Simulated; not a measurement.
# SrHfO3 (model cell, started as cubic perovskite with Hf in the octahedra): a soft mode frozen in, part 3 of 3

Which phase does SrHfO3 (model cell, started as cubic perovskite with Hf in the octahedra) fall into along its unstable mode, and how much energy does it gain?

DFT LDA, scalar-relativistic, plane waves, PAW; PAW set soft_1.

So far. Step 5 (Energy along the mode, all amplitudes (two of the runs …): The lowest of the steps tried is at 0.45 Å, 37.2 meV/atom below the parent; the bottom of the well need not coincide with a step. Step 7 (The new phase in its own primitive cell): The largest force component left is 0.27 meV/Å and the pressure is -0.004 GPa, within the tolerances set. The cell now holds 13.12 Å³/atom. The relaxed cell has a = 5.654, c = 8.207 Å (conventional setting).

The structure was built from a prototype and need not be the compound's stable phase.

## 8. Modes of the new phase, k-mesh 6×6×6

A relaxed structure may still be a saddle point, so its zone-centre modes are computed. The response to a homogeneous field gives the Born charges and the dielectric tensor.

Contents of input.yaml:

```yaml
crystal:
  lattice:
    - [-2.8268345258, 2.8268345258, 4.1035414716]
    - [2.8268345258, -2.8268345258, 4.1035414716]
    - [2.8268345258, 2.8268345258, -4.1035414716]
  atoms:
    - { symbol: Sr, position: [0.75, 0.25, 0.5] }
    - { symbol: Sr, position: [0.25, 0.75, 0.5] }
    - { symbol: Hf, position: [0.0, 0.0, 0.0] }
    - { symbol: Hf, position: [0.5, 0.5, 0.0] }
    - { symbol: O, position: [0.8097151075, 0.3097151075, 0.119430215] }
    - { symbol: O, position: [0.1902848925, 0.6902848925, 0.880569785] }
    - { symbol: O, position: [0.75, 0.75, 0.0] }
    - { symbol: O, position: [0.25, 0.25, 0.0] }
    - { symbol: O, position: [0.3097151075, 0.1902848925, 0.5] }
    - { symbol: O, position: [0.6902848925, 0.8097151075, 0.5] }
kpoints:
  mp_grid: { grid: [6, 6, 6] }
hamiltonian:
  xc: lda
  pseudopotentials: { kind: paw, paw: { folder: soft_1 }, xc_functional: pbe }
scf:
  occupations: { method: fixed }
output:
  eigenvalues: true
phonons:
  method: dfpt
  dielectric: true
  rigid_motions: translations
```

Command:

```sh
$ dft run input.yaml --threads 8 --pin off --max-ram 16384MiB --backend cpu --events-out ev --progress --plain --runs-dir out
```

Numbers of over 12 decimals in the logs are rounded to 6 here.

What it wrote:

```text
[...]
Crystal: 10 atoms, lattice volume = 131.165 Å³
Basis set: ecut = 420 eV, 2589 PW (Γ), exchange–correlation on 80×80×80 points (8 copies of the dense FFT grid, shifted against one another)
Bands: 65, of which v1, the nominal top of the filled ones, is band 54 counted from 1 (53 counted from 0)
Symmetry: 16 space group operations
k-points: 112 of 216 (irreducible under 1 space group operation, time reversal used)
[...]
SCF iter   1: F=—  HF=-41197.418780 eV  |F-HF|=—  |Δ(HF+E_count)|=         —  Δρ=9.13e-2  dr2=8.99e0  ethr=3.10e-3  ⟨swp⟩=5.1  Hψ=25113  notcnv=0  defer=795
[...]
SCF iter  13: F=-41194.802405 eV  HF=-41194.802405 eV  |F-HF|=5.09e-11  |Δ(HF+E_count)|=  2.18e-11  Δρ=1.86e-7  dr2=3.60e-11  ethr=1.00e-12  ⟨swp⟩=18.9  Hψ=57627  notcnv=0
SCF 1 converged in 13 iterations: F = -41194.802405 eV  dr2 = 3.60e-11
[...]
NSCF: frozen V_eff on 4 k-points
DFPT response loops at Γ: preconditioner auto → none (the input reference at scf.mixing.eps_inf says where Resta's filter doesn't serve); β = 0.50; Broyden in place of MSR1
SCF converged after 13 iterations
Free energy (F): -41194.802405 eV
[...]
Internal energy: -41194.802405 eV  (E = F + TS)
E sigma→0 (E₀):  -41194.802405 eV
Fermi energy:    10.584508 eV
[...]
--- Band table (eV; the first three rows and the last of 112) ---
  k-point 0: bands = [... 50 lower, 10.3943, 10.5084, 10.5845, 10.5845, 14.6417, 14.6417, 15.0916, 15.7056, ... 7 higher]
  k-point 1: bands = [... 50 lower, 10.2433, 10.3975, 10.4486, 10.4738, 14.7194, 15.1791, 15.6126, 16.1785, ... 7 higher]
  k-point 2: bands = [... 50 lower, 10.0269, 10.3109, 10.3483, 10.4902, 14.9031, 16.2145, 16.4648, 16.8851, ... 7 higher]
  k-point 111: bands = [... 50 lower, 9.7981, 10.3250, 10.5361, 10.5361, 15.4691, 16.5474, 16.5474, 17.0173, ... 7 higher]
--- Phonons (Γ-DFPT): 8 representative perturbations + reference, on 112 of 216 k-points (Σ response iterations 34) ---
  k mesh reduced under 1 symmetry operation, with k and −k counted as one. Each operation leaves every solved perturbation unchanged. A smaller set is not considered because the run solves the response to a homogeneous field
  ASR residual: 1.436e-4 → 0.000e0 eV/Å²; symmetrization residual: 1.937e-5 eV/Å²
  ASR residual per site (eV/Å²): 9.61e-5 9.61e-5 6.58e-5 6.58e-5 9.90e-5 9.90e-5 1.44e-4 1.44e-4 9.90e-5 9.90e-5
  Γ frequencies (cm⁻¹): -79.72 -79.72 0.00 0.00 0.00 103.15 103.15 139.67 139.67 146.51 155.00 178.73 178.73 204.52 204.52 222.01 230.65 257.37 270.68 270.68 277.70 386.55 386.55 417.36 545.46 545.46 578.00 618.59 625.06 837.29
  ε∞ (high-frequency dielectric tensor):
        4.452975     0.000000     0.000000
        0.000000     4.452975     0.000000
       -0.000000    -0.000000     4.607037
  softest optical mode at Γ: -79.72 cm⁻¹; the repairs (sum rule, projections) moved no ω² at Γ by more than (3.51 cm⁻¹)²
  Born effective charges Z* (e; rows j = field, columns β = displacement):
    site 0:
         2.40935   -0.00000    0.00000
        -0.00000    2.40935    0.00000
         0.00000   -0.00000    2.75702
    site 1:
         2.40935   -0.00000    0.00000
        -0.00000    2.40935    0.00000
         0.00000   -0.00000    2.75702
    site 2:
         5.69537    0.40736    0.00000
        -0.40736    5.69537    0.00000
         0.00000   -0.00000    5.77074
    site 3:
         5.69537   -0.40736    0.00000
         0.40736    5.69537   -0.00000
        -0.00000    0.00000    5.77074
    site 4:
        -3.14097    1.28417    0.00000
         1.28417   -3.14097    0.00000
         0.00000   -0.00000   -1.98113
    site 5:
        -3.14097    1.28417   -0.00000
         1.28417   -3.14097   -0.00000
         0.00000    0.00000   -1.98113
    site 6:
        -1.82278   -0.00000   -0.00000
        -0.00000   -1.82278    0.00000
         0.00000    0.00000   -4.56550
    site 7:
        -1.82278   -0.00000   -0.00000
        -0.00000   -1.82278   -0.00000
         0.00000   -0.00000   -4.56550
    site 8:
        -3.14097   -1.28417    0.00000
        -1.28417   -3.14097    0.00000
         0.00000   -0.00000   -1.98113
    site 9:
        -3.14097   -1.28417    0.00000
        -1.28417   -3.14097    0.00000
         0.00000   -0.00000   -1.98113
  Z* charge neutrality: 2.654e-5 e pre-enforcement
  k-mesh period / interband length: 33.9 Å / 1.54 Å = 22.06 at k = (0.0000, 0.0000, 0.0000), direct gap 4.057 eV — 14 or more, which is no proof of convergence
  optical modes at Γ without the LO–TO term, one row a degenerate level:
      ω (cm⁻¹)  modes    IR ((D/Å)²/amu)
        -79.72      2             0.0000
        103.15      2            29.2059
        139.67      2             0.0000
        146.51      1             0.0000
        155.00      1             2.2976
        178.73      2            39.0103
        204.52      2             0.0572
[...]
optical modes at Γ + LO–TO along q̂ = [1.0000, 0.0000, 0.0000]:
      ω (cm⁻¹)  modes    IR ((D/Å)²/amu)
[...]
optical modes at Γ + LO–TO along q̂ = [0.0000, 1.0000, 0.0000]:
      ω (cm⁻¹)  modes    IR ((D/Å)²/amu)
[...]
optical modes at Γ + LO–TO along q̂ = [0.0000, 0.0000, 1.0000]:
      ω (cm⁻¹)  modes    IR ((D/Å)²/amu)
[...]
230.65      1             0.0000
        257.37      1             0.0000
        270.68      2            36.7728
        277.70      1             0.0000
        386.55      2             0.0000
        404.04      1            14.1364
        417.36      1             0.0000
        545.46      2            69.9248
        618.59      1             0.0000
        625.06      1             0.0000
        745.56      1            81.2035
        837.29      1             0.0000
```

Elapsed: 4.1 min, on 8 threads of Arm Neoverse V2, shared host; peak memory 3.9 GiB; 32 min of CPU time.

This step gave:

- sum-rule residual before enforcement: 1.44e-4 eV/Å²
- miss of the charge sum rule: 2.65e-5 e
- point group: 4/mmm
- highest optical mode at the zone centre (no LO-TO term): 837.3 cm⁻¹
- lowest optical zone-centre mode: -79.72 cm⁻¹
- mean high-frequency dielectric constant: 4.504
- largest Born charge (third of the trace): 5.721 e
- top of the zone-centre spectrum with the field: 837.3 cm⁻¹

Without the LO-TO term. Patterns of degenerate modes are one choice out of their space. The modes at Γ (shares of kinetic energy by element, %) (negative means imaginary):

```csv
mode,frequency (cm⁻¹),symmetry,Sr %,Hf %,O %
1,-79.7,Eg,16,0,84
2,-79.7,Eg,16,0,84
3,0.0,acoustic,28,57,15
4,0.0,acoustic,28,57,15
5,0.0,acoustic,28,57,15
6,103.2,Eu,59,8,33
7,103.2,Eu,59,8,33
8,139.7,Eg,83,0,17
9,139.7,Eg,83,0,17
10,146.5,B2g,100,0,0
11,155.0,A2u,71,26,3
12,178.7,Eu,8,54,37
13,178.7,Eu,8,54,37
14,204.5,Eu,5,38,56
15,204.5,Eu,5,38,56
16,222.0,A2u,1,16,84
17,230.7,A1u,0,100,0
18,257.4,B1u,0,0,100
19,270.7,Eu,0,40,60
20,270.7,Eu,0,40,60
21,277.7,A1g,0,0,100
22,386.6,Eg,1,0,99
23,386.6,Eg,1,0,99
24,417.4,B2g,0,0,100
25,545.5,Eu,0,1,98
26,545.5,Eu,0,1,98
27,578.0,A2u,0,2,98
28,618.6,B1g,0,0,100
29,625.1,A2g,0,0,100
30,837.3,A2g,0,0,100
```

Displacements in mode 1 (-79.7 cm⁻¹), the largest set to 1:
```
Sr1  0.00 -0.23  0.00
Sr2  0.00  0.23  0.00
Hf3  0.00  0.00  0.00
Hf4  0.00  0.00  0.00
O5   0.00  0.00  0.56
O6   0.00  0.00 -0.56
O7   0.00 -1.00  0.00
O8   0.00  1.00  0.00
O9   0.00  0.00 -0.56
O10  0.00  0.00  0.56
```

Displacements in mode 12 (178.7 cm⁻¹), the largest set to 1:
```
Sr1 -0.01  0.23  0.00
Sr2 -0.01  0.23  0.00
Hf3  0.32 -0.25  0.00
Hf4 -0.30 -0.27  0.00
O5   0.09  0.33  0.00
O6   0.09  0.33  0.00
O7  -0.04  1.00  0.00
O8  -0.04  1.00  0.00
O9  -0.12  0.34  0.00
O10 -0.12  0.34  0.00
```

Optical modes at the zone centre, without and with the macroscopic field of the longitudinal modes; each column is sorted by frequency, so a row need not hold one and the same mode. Modes with and without the field, by row:

| rank among optical modes | no field (cm⁻¹) | q along (1, 0, 0) (cm⁻¹) | q along (0, 0, 1) (cm⁻¹) |
| --- | --- | --- | --- |
| 1 | -79.7 | -79.7 | -79.7 |
| 2 | -79.7 | -79.7 | -79.7 |
| 3 | 103.2 | 103.2 | 103.2 |
| 4 | 103.2 | 132.7 | 103.2 |
| 5 | 139.7 | 139.7 | 139.7 |
| 6 | 139.7 | 139.7 | 139.7 |
| 7 | 146.5 | 146.5 | 146.5 |
| 8 | 155 | 155 | 157.8 |
| 9 | 178.7 | 178.7 | 178.7 |
| 10 | 178.7 | 204.5 | 178.7 |
| 11 | 204.5 | 204.5 | 204.5 |
| 12 | 204.5 | 222 | 204.5 |
| 13 | 222 | 229.1 | 230.7 |
| 14 | 230.7 | 230.7 | 257.4 |
| 15 | 257.4 | 257.4 | 270.7 |
| 16 | 270.7 | 270.7 | 270.7 |
| 17 | 270.7 | 277.7 | 277.7 |
| 18 | 277.7 | 386.6 | 386.6 |
| 19 | 386.6 | 386.6 | 386.6 |
| 20 | 386.6 | 387.1 | 404 |
| 21 | 417.4 | 417.4 | 417.4 |
| 22 | 545.5 | 545.5 | 545.5 |
| 23 | 545.5 | 578 | 545.5 |
| 24 | 578 | 618.6 | 618.6 |
| 25 | 618.6 | 625.1 | 625.1 |
| 26 | 625.1 | 716.2 | 745.6 |
| 27 | 837.3 | 837.3 | 837.3 |

Born charge (rows field, columns displacement) (e), principal values of the symmetric part by kind of site:

```csv
atom,atoms with these values,low,middle,high,mean
Sr1,2,2.41,2.41,2.76,2.53
Hf3,2,5.70,5.70,5.77,5.72
O5,4,-4.43,-1.98,-1.86,-2.75
O7,2,-4.57,-1.82,-1.82,-2.74
```

In full for Hf3:

```
 5.70  0.41  0.00
-0.41  5.70  0.00
 0.00  0.00  5.77
```

High-frequency dielectric tensor:

```
4.45 0.00 0.00
0.00 4.45 0.00
0.00 0.00 4.61
```

Transverse modes; imaginary modes are left out. Infrared lines, with heights relative to the strongest:

| position (cm⁻¹) | label | relative intensity |
| --- | --- | --- |
| 103 | Eu | 42 |
| 140 | Eg | 0.0 |
| 146 | B2g | 0.0 |
| 155 | A2u | 3.3 |
| 179 | Eu | 56 |
| 204 | Eu | 0.1 |
| 222 | A2u | 79 |
| 231 | A1u | 0.0 |
| 257 | B1u | 0.0 |
| 271 | Eu | 53 |
| 278 | A1g | 0.0 |
| 387 | Eg | 0.0 |
| 417 | B2g | 0.0 |
| 546 | Eu | 100 |
| 578 | A2u | 54 |
| 619 | B1g | 0.0 |
| 625 | A2g | 0.0 |
| 837 | A2g | 0.0 |

Before it was imposed, the acoustic sum rule was missed by 1.4e-4 eV/Å² and the charge sum rule by 2.7e-5 e. Small misses are needed for a sound result but don't prove that mesh and cutoff are converged. The lowest optical mode is imaginary, 79.7i cm⁻¹, so the energy falls along it.

## 9. Results

```yaml
unstable_mode_of_the_parent: q = (-0.5, -0.5, -0.5), 187i cm⁻¹
depth_at_the_lowest_point_sampled: 37.2 meV/atom
largest_atomic_shift_at_that_point: 0.45 Å
space_group_reached_within_0p01_a: I4/mcm
energy_gained_over_the_parent_first_relaxation_on_the_mesh_of_the_frozen_mode: 45.6 meV/atom
volume_per_atom_phase_reached: 13.1 Å³
gap_on_the_k_mesh_phase_reached: 4.06 eV
lowest_optical_zone_centre_mode_phase_reached: -79.7 cm⁻¹
highest_optical_mode_at_the_zone_centre_no_lo_to_term_phase_reached: 837 cm⁻¹
```

**Reading.** Along this mode the structure falls into I4/mcm, 45.6 meV/atom below the parent. At the parent's cell the well is 37.23 meV/atom deep on the steps tried, with its lowest point at a shift of 0.45 Å. Relaxing atoms and cell changes the gain by +8.38 meV/atom against the lowest step (energies at zero smearing). The new phase still has an imaginary mode at the zone centre of its cell, so it is a saddle point on the way to a lower structure. Of the 4 patterns followed to their end from this parent, this one ends 4.29 meV/atom above the lowest, Imma. Each path keeps the symmetry of its pattern, so a lower phase may lie along a pattern not tried. Spin-orbit coupling is left out, which can matter for the heavy elements here. The PAW files were made for PBE and serve the other functionals too. The starting cell was built on a prototype and not taken from a measurement, so the phase need not exist.

[Logs are printed without paths, hosts, clocks, repeated set-up lines and the standing remarks that a program may print on its own settings, such as how far it seeks lower states.]

[Hosts, paths, dates, database ids (printed as entryN), source tags and the programs' standing remarks are cut or masked in the printed files.]
